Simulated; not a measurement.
**BaCS3 (built on the sites of a database entry of BaCO3): cost and accuracy of phonon frequencies**

Which level is worth its cost for the vibrations of BaCS3 (built on the sites of a database entry of BaCO3)?

Method: DFT PBEsol, scalar-relativistic, plane waves, PAW, in the first sound run; inputs show where later runs differ.

Most raw output is cut from this account.

The structure was built from a prototype and need not be the compound's stable phase.

## 1. Set-up

It takes space group R3m (No. 160, trigonal). The conventional cell has a = 5.684 Å, b = 5.684 Å, c = 9.515 Å, α = 90.00°, β = 90.00°, γ = 120.00°. Nearest to Ba lie 9 S at 2.91 to 3.02 Å and 3 C at 3.43 Å. C has 3 S at 1.36 Å and 3 Ba at 3.43 Å nearest. S has 1 C at 1.36 Å and 2 S at 2.36 Å and 3 Ba at 2.91 to 3.02 Å nearest. Farther neighbours and most contacts between anions are not listed.

## 2. Coarse relaxation

A rough relaxation comes first, because large forces or stress need no tight tolerances yet.

input.yaml

```yaml
crystal:
  lattice:
    - [2.84188, 1.64076, 3.17174]
    - [-2.84188, 1.64076, 3.17174]
    - [0.0, -3.28152, 3.17174]
  atoms:
    - { symbol: Ba, position: [0.02737796, 0.02737796, 0.02737796] }
    - { symbol: C, position: [0.46735411, 0.46735411, 0.46735411] }
    - { symbol: S, position: [0.18721907, 0.60302492, 0.60302492] }
    - { symbol: S, position: [0.60302492, 0.18721907, 0.60302492] }
    - { symbol: S, position: [0.60302492, 0.60302492, 0.18721907] }
kpoints:
  mp_grid: { grid: [6, 6, 6] }
hamiltonian:
  xc: pbesol
scf:
  occupations: { method: gaussian, width: 0.1 }
output:
  forces: true
  stress: true
  eigenvalues: true
relax:
  adjacent_minimum: "off"
  f_tol: 0.05
  max_steps: 80
  cell: { stress_tol: 0.5 }
```

On the command line:

```console
$ dft run input.yaml --threads 8 --pin off --max-ram 14336MiB --backend cpu --events-out ev --progress --plain --runs-dir out
```

Wall time 16 s (8 threads of Intel Xeon 6975P-C (Granite Rapids), shared host); peak memory 0.55 GiB; 91 s of CPU time.

Relaxation path:

| step | energy less that of the first step (eV) | largest force component (eV/Å) | pressure (GPa) | volume (Å³) |
| --- | --- | --- | --- | --- |
| 1 | 0.0000 | 26.3025 | 77.98 | 88.74 |
| 2 | -7.8794 | 11.5364 | 33.33 | 100.01 |
| 3 | -10.7277 | 3.9808 | 10.80 | 109.41 |
| 4 | -11.2548 | 1.1108 | 3.18 | 112.18 |
| 5 | -11.0500 | 2.3439 | -0.58 | 113.09 |
| 6 | -11.3187 | 0.2642 | -0.94 | 114.63 |
| 7 | -11.3265 | 0.0771 | -0.25 | 113.56 |
| 8 | -11.3283 | 0.0767 | -0.08 | 113.15 |
| 9 | -11.3395 | 0.1596 | 0.65 | 110.23 |
| 10 | -11.3471 | 0.2669 | 1.52 | 106.11 |
| 11 | -11.3629 | 0.1248 | 0.67 | 108.28 |
| 12 | -11.3651 | 0.0326 | 0.24 | 109.24 |
| 13* | -11.3997 | 0.0387 | 0.58 | 109.24 |
| 14 | -11.4006 | 0.1207 | 0.15 | 110.15 |
| 15 | -11.3693 | 0.5894 | -1.28 | 113.58 |
| 16 | -11.4018 | 0.0080 | 0.03 | 110.62 |
| 17* | -11.4023 | 0.0080 | 0.03 | 110.62 |

Relaxation steps marked * repeat the geometry before them on a plane-wave basis chosen anew for their cell, so energy and pressure can jump there. Relaxation steps 5, 15 were tried and not accepted.

Forces are held to the 6 operations that the run works with; a distortion that breaks them can't arise in this run.

| cell as run | before | after | change |
| --- | --- | --- | --- |
| a (Å) | 4.564 | 4.822 | +5.7 % |
| b (Å) | 4.564 | 4.822 | +5.7 % |
| c (Å) | 4.564 | 4.822 | +5.7 % |
| α (°) | 77.03 | 84.40 | +9.6 % |
| β (°) | 77.03 | 84.40 | +9.6 % |
| γ (°) | 77.03 | 84.40 | +9.6 % |
| volume (Å³/atom) | 17.75 | 22.12 | +24.7 % |

The atoms that moved most (Å, as changes of fractional coordinates times the final cell):

| atom | dx | dy | dz | length |
| --- | --- | --- | --- | --- |
| Ba1 | 0.000 | 0.000 | 0.709 | 0.709 |
| S3 | -0.135 | -0.078 | -0.188 | 0.244 |
| S4 | 0.135 | -0.078 | -0.188 | 0.244 |
| S5 | 0.000 | 0.156 | -0.188 | 0.244 |
| C2 | 0.000 | 0.000 | -0.144 | 0.144 |

The relaxed structure:

```xyz
5
Lattice="3.2390 1.8701 3.0437 -3.2390 1.8701 3.0437 0.0000 -3.7401 3.0437" Properties=species:S:1:pos:R:3 pbc="T T T"
Ba    0.0000    0.0000    0.9592
C     0.0000    0.0000    4.1234
S    -1.4815   -0.8554    4.0523
S     1.4815   -0.8554    4.0523
S     0.0000    1.7107    4.0523
```

Numbers from this step:

```yaml
pressure: 0.03032 GPa
volume_per_atom: 22.12 Å³
gap_on_the_k_mesh: 0.6953 eV
direct_gap_on_mesh: 0.6953 eV
```

In this step the volume went from 17.75 to 22.12 Å³/atom.

## 3. Relaxation

Harmonic phonons are second derivatives at a point where the forces vanish, and they are wanted at zero stress, so atoms and cell are relaxed first.

input.yaml

```yaml
crystal:
  lattice:
    - [3.2390246735, 1.8700517672, 3.0436708528]
    - [-3.2390246735, 1.8700517672, 3.0436708528]
    - [0.0, -3.7401035343, 3.0436708528]
  atoms:
    - { symbol: Ba, position: [0.1050462221, 0.1050462221, 0.1050462221] }
    - { symbol: C, position: [0.4515784229, 0.4515784229, 0.4515784229] }
    - { symbol: S, position: [0.1388592162, 0.5962585594, 0.5962585594] }
    - { symbol: S, position: [0.5962585594, 0.1388592162, 0.5962585594] }
    - { symbol: S, position: [0.5962585594, 0.5962585594, 0.1388592162] }
kpoints:
  mp_grid: { grid: [6, 6, 6] }
hamiltonian:
  xc: pbesol
scf:
  occupations: { method: gaussian, width: 0.02 }
output:
  forces: true
  stress: true
  eigenvalues: true
relax:
  adjacent_minimum: "off"
  f_tol: 0.005
  max_steps: 80
  cell: { stress_tol: 0.05 }
```

Wall time 6 s (8 threads); peak memory 0.57 GiB.

Relaxation path:

| step | energy less that of the first step (eV) | largest force component (eV/Å) | pressure (GPa) | volume (Å³) |
| --- | --- | --- | --- | --- |
| 1 | 0.0000 | 0.0080 | 0.03 | 110.62 |
| 2 | 0.0001 | 0.0504 | 0.01 | 110.68 |
| 3 | 0.0000 | 0.0054 | 0.02 | 110.64 |
| 4 | 0.0000 | 0.0065 | 0.00 | 110.70 |
| 5 | 0.0000 | 0.0030 | -0.01 | 110.75 |
| 6* | 0.0000 | 0.0030 | -0.01 | 110.75 |

Relaxation steps marked * repeat the geometry before them on a plane-wave basis chosen anew for their cell, so energy and pressure can jump there. Relaxation step 2 was tried and not accepted.

The run keeps the 6 symmetry operations that it works with, so distortions that break them were not tested.

| conventional cell, symmetrised | before | after | change |
| --- | --- | --- | --- |
| a (Å) | 6.478 | 6.478 | +0.0 % |
| b (Å) | 6.478 | 6.478 | +0.0 % |
| c (Å) | 9.131 | 9.141 | +0.1 % |
| volume (Å³/atom) | 22.12 | 22.15 | +0.1 % |

Final coordinates:

```xyz
5
Lattice="3.2391 1.8701 3.0471 -3.2391 1.8701 3.0471 0.0000 -3.7402 3.0471" Properties=species:S:1:pos:R:3 pbc="T T T"
Ba    0.0000    0.0000    0.9664
C     0.0000    0.0000    4.1260
S    -1.4818   -0.8555    4.0554
S     1.4818   -0.8555    4.0554
S     0.0000    1.7111    4.0554
```

This step gave:

* pressure: -0.005906 GPa
* gap on the k-mesh: 0.6904 eV
* volume per atom: 22.15 Å³
* direct gap on mesh: 0.6904 eV

In this step the volume went from 22.12 to 22.15 Å³/atom.

## 4. Tight relaxation, k-mesh 6×6×6

Phonons need a cell at rest on their own settings, so the relaxation is repeated with tight tolerances on forces and stress, using the mesh and the filling of the phonon run that follows.

input.yaml

```yaml
crystal:
  lattice:
    - [3.2391248372, 1.8701095967, 3.0470521256]
    - [-3.2391248372, 1.8701095967, 3.0470521256]
    - [0.0, -3.7402191934, 3.0470521256]
  atoms:
    - { symbol: Ba, position: [0.1057175907, 0.1057175907, 0.1057175907] }
    - { symbol: C, position: [0.4513643164, 0.4513643164, 0.4513643164] }
    - { symbol: S, position: [0.1386502062, 0.5961344334, 0.5961344334] }
    - { symbol: S, position: [0.5961344334, 0.1386502062, 0.5961344334] }
    - { symbol: S, position: [0.5961344334, 0.5961344334, 0.1386502062] }
kpoints:
  mp_grid: { grid: [6, 6, 6] }
hamiltonian:
  xc: pbesol
scf:
  occupations: { method: fixed }
output:
  forces: true
  stress: true
  eigenvalues: true
relax:
  adjacent_minimum: "off"
  f_tol: 0.001
  max_steps: 60
  cell: { stress_tol: 0.01 }
```

The job ended after 5.5 s (8 threads; peak memory 0.55 GiB).

Little changed from the start: no atom moved by 0.005 Å and no cell edge by 0.1 %.

This step gave:

| Quantity | Value |
| --- | --- |
| pressure | -5.96e-4 GPa |
| gap on the k-mesh | 0.6910 eV |
| direct gap on mesh | 0.6910 eV |

The largest force component left is 0.69 meV/Å and the pressure is -0.001 GPa, within the tolerances set. The cell now holds 22.15 Å³/atom.

## 5. A first phonon run

The phonons are first tried on the mesh that the gap suggested.

input.yaml

```yaml
crystal:
  lattice:
    - [3.239100286, 1.8700954221, 3.0470893306]
    - [-3.239100286, 1.8700954221, 3.0470893306]
    - [0.0, -3.7401908441, 3.0470893306]
  atoms:
    - { symbol: Ba, position: [0.1057157299, 0.1057157299, 0.1057157299] }
    - { symbol: C, position: [0.4513926083, 0.4513926083, 0.4513926083] }
    - { symbol: S, position: [0.138653516, 0.5961195629, 0.5961195629] }
    - { symbol: S, position: [0.5961195629, 0.138653516, 0.5961195629] }
    - { symbol: S, position: [0.5961195629, 0.5961195629, 0.138653516] }
kpoints:
  mp_grid: { grid: [6, 6, 6] }
hamiltonian:
  xc: pbesol
scf:
  occupations: { method: fixed }
output:
  eigenvalues: true
phonons:
  method: dfpt
  dielectric: true
  rigid_motions: translations
```

Wall time 38 s (8 threads); peak memory 1.5 GiB.

This step gave:

* sum-rule residual before enforcement: 5.30e-5 eV/Å²
* miss of the charge sum rule: 0.002554 e
* estimated error of the dielectric tensor: 0.02420
* estimated error of the Born charges: 0.01626 e
* point group: 3m
* highest optical mode at the zone centre (no LO-TO term): 906.2 cm⁻¹
* lowest optical zone-centre mode: 54.47 cm⁻¹
* mean high-frequency dielectric constant: 6.188
* largest Born charge (third of the trace): 2.927 e
* mean static dielectric constant: 16.09
* top of the zone-centre spectrum with the field: 940.6 cm⁻¹

The highest optical mode at Γ without the field comes at 906.2 cm⁻¹, but the log warns of the mesh: “the force constants stand on the 6×6×6 k-mesh, whose period is 12.65 times the interband length at k = (-0.5000, -0.5000, -0.5000), direct gap 0.691 eV, under 14: take them and everything formed from them as unconverged”.

## 6. Tight relaxation, k-mesh 8×8×8

The k mesh is raised to 8×8×8 since a zone-centre run on the first mesh warned that it was too coarse for the force constants, and the cell is relaxed again on it.

input.yaml: that of step 5 with these lines changed.

```diff
@@ -12,3 +12,3 @@
 kpoints:
-  mp_grid: { grid: [6, 6, 6] }
+  mp_grid: { grid: [8, 8, 8] }
 hamiltonian:
@@ -18,6 +18,9 @@
 output:
+  forces: true
+  stress: true
   eigenvalues: true
-phonons:
-  method: dfpt
-  dielectric: true
-  rigid_motions: translations
+relax:
+  adjacent_minimum: "off"
+  f_tol: 0.001
+  max_steps: 60
+  cell: { stress_tol: 0.01 }
```

Elapsed: 11 s, on 8 threads; peak memory 0.59 GiB.

Little changed from the start: no atom moved by 0.005 Å and no cell edge by 0.1 %.

Numbers from this step:

| Item | Value |
| --- | --- |
| pressure | -0.001936 GPa |
| gap on the k-mesh | 0.6908 eV |
| direct gap on mesh | 0.6908 eV |

The largest force component left is 0.77 meV/Å and the pressure is -0.002 GPa, within the tolerances set. The cell now holds 22.15 Å³/atom.

## 7. Phonons at this level, cutoff 420 eV, level PBEsol, PAW

Phonons at the base level, against which the other rungs are read.

input.yaml

```yaml
crystal:
  lattice:
    - [3.239100286, 1.8700954221, 3.0470893306]
    - [-3.239100286, 1.8700954221, 3.0470893306]
    - [0.0, -3.7401908441, 3.0470893306]
  atoms:
    - { symbol: Ba, position: [0.1057380878, 0.1057380878, 0.1057380878] }
    - { symbol: C, position: [0.4513798268, 0.4513798268, 0.4513798268] }
    - { symbol: S, position: [0.1386496981, 0.5961166836, 0.5961166836] }
    - { symbol: S, position: [0.5961166836, 0.1386496981, 0.5961166836] }
    - { symbol: S, position: [0.5961166836, 0.5961166836, 0.1386496981] }
kpoints:
  mp_grid: { grid: [8, 8, 8] }
hamiltonian:
  xc: pbesol
scf:
  occupations: { method: fixed }
output:
  eigenvalues: true
phonons:
  method: dfpt
  dielectric: true
  rigid_motions: translations
```

The job ended after 65 s (8 threads; peak memory 2.9 GiB; 6.1 min of CPU time).

This step gave:

- sum-rule residual before enforcement: 5.56e-5 eV/Å²
- miss of the charge sum rule: 0.002810 e
- estimated error of the dielectric tensor: 0.02141
- estimated error of the Born charges: 0.01539 e
- highest optical mode at the zone centre (no LO-TO term): 906.3 cm⁻¹
- lowest optical zone-centre mode: 54.52 cm⁻¹
- mean high-frequency dielectric constant: 6.189
- mean static dielectric constant: 16.07

Without the LO-TO term. Patterns of degenerate modes are one choice out of their space. The modes at Γ (shares of kinetic energy by element, %):

| mode | frequency (cm⁻¹) | symmetry | Ba % | C % | S % |
| --- | --- | --- | --- | --- | --- |
| 1 | 0.0 | acoustic | 56 | 5 | 39 |
| 2 | 0.0 | acoustic | 56 | 5 | 39 |
| 3 | 0.0 | acoustic | 56 | 5 | 39 |
| 4 | 54.5 | A1 | 44 | 5 | 51 |
| 5 | 107.7 | E | 35 | 6 | 58 |
| 6 | 107.7 | E | 35 | 6 | 58 |
| 7 | 123.3 | E | 8 | 2 | 91 |
| 8 | 123.3 | E | 8 | 2 | 91 |
| 9 | 129.5 | A2 | 0 | 0 | 100 |
| 10 | 300.9 | E | 1 | 4 | 95 |
| 11 | 300.9 | E | 1 | 4 | 95 |
| 12 | 489.2 | A1 | 0 | 72 | 28 |
| 13 | 524.5 | A1 | 0 | 19 | 81 |
| 14 | 906.3 | E | 0 | 83 | 17 |
| 15 | 906.3 | E | 0 | 83 | 17 |

Displacements in mode 4 (54.5 cm⁻¹), the largest set to 1:
```
Ba1  0.00  0.00  0.78
C2   0.00  0.00 -0.88
S3   0.01  0.01 -1.00
S4  -0.01  0.01 -1.00
S5   0.00 -0.01 -1.00
```

Displacements in mode 14 (906.3 cm⁻¹), the largest set to 1:
```
Ba1  0.00  0.00  0.00
C2   0.00  1.00  0.00
S3  -0.09 -0.08 -0.01
S4   0.09 -0.08 -0.01
S5   0.00 -0.22  0.01
```

Optical modes at the zone centre, without and with the macroscopic field of the longitudinal modes; each column is sorted by frequency, so a row need not hold one and the same mode. Modes with and without the field, by row:

| rank among optical modes | no field (cm⁻¹) | q along (1, 0, 0) (cm⁻¹) | q along (0, 0, 1) (cm⁻¹) |
| --- | --- | --- | --- |
| 1 | 54.5 | 54.5 | 107.7 |
| 2 | 107.7 | 107.7 | 107.7 |
| 3 | 107.7 | 121.3 | 118.2 |
| 4 | 123.3 | 123.3 | 123.3 |
| 5 | 123.3 | 129.5 | 123.3 |
| 6 | 129.5 | 144.1 | 129.5 |
| 7 | 300.9 | 300.9 | 300.9 |
| 8 | 300.9 | 301.9 | 300.9 |
| 9 | 489.2 | 489.2 | 491.4 |
| 10 | 524.5 | 524.5 | 527.6 |
| 11 | 906.3 | 906.3 | 906.3 |
| 12 | 906.3 | 940.6 | 906.3 |

High-frequency dielectric tensor:

```
7.01 0.00 0.00
0.00 7.01 0.00
0.00 0.00 4.54
```

Born charge (rows field, columns displacement) (e), principal values of the symmetric part by kind of site:

| atom | atoms with these values | low | middle | high | mean |
| --- | --- | --- | --- | --- | --- |
| Ba1 | 1 | 2.68 | 3.05 | 3.05 | 2.93 |
| C2 | 1 | -0.96 | 2.84 | 2.84 | 1.57 |
| S3 | 3 | -2.70 | -1.25 | -0.55 | -1.50 |

In full for S3:

```
-2.32 -0.62  0.16
-0.62 -1.61  0.09
 0.25  0.14 -0.57
```

Transverse modes. Lines of the infrared spectrum (strongest = 100):

| position (cm⁻¹) | label | relative intensity |
| --- | --- | --- |
| 54 | A1 | 5.8 |
| 108 | E | 14 |
| 123 | E | 1.3 |
| 130 | A2 | 0.0 |
| 301 | E | 1.0 |
| 489 | A1 | 1.2 |
| 524 | A1 | 1.5 |
| 906 | E | 100 |

The highest optical mode at Γ without the field is now 906.3 cm⁻¹, +0.1 cm⁻¹ against the first mesh.

The highest mode in this list at Γ, 906.3 cm⁻¹, is mostly motion of C (83 % of the kinetic energy). The principal values of the high-frequency dielectric tensor are 4.54, 7.01 and 7.01.

(Continued in part 2 of 3.)

[Logs are printed without paths, hosts, clocks, repeated set-up lines and the standing remarks that a program may print on its own settings, such as how far it seeks lower states.]

[Hosts, paths, dates, database ids (printed as entryN), source tags and the programs' standing remarks are cut or masked in the printed files.]
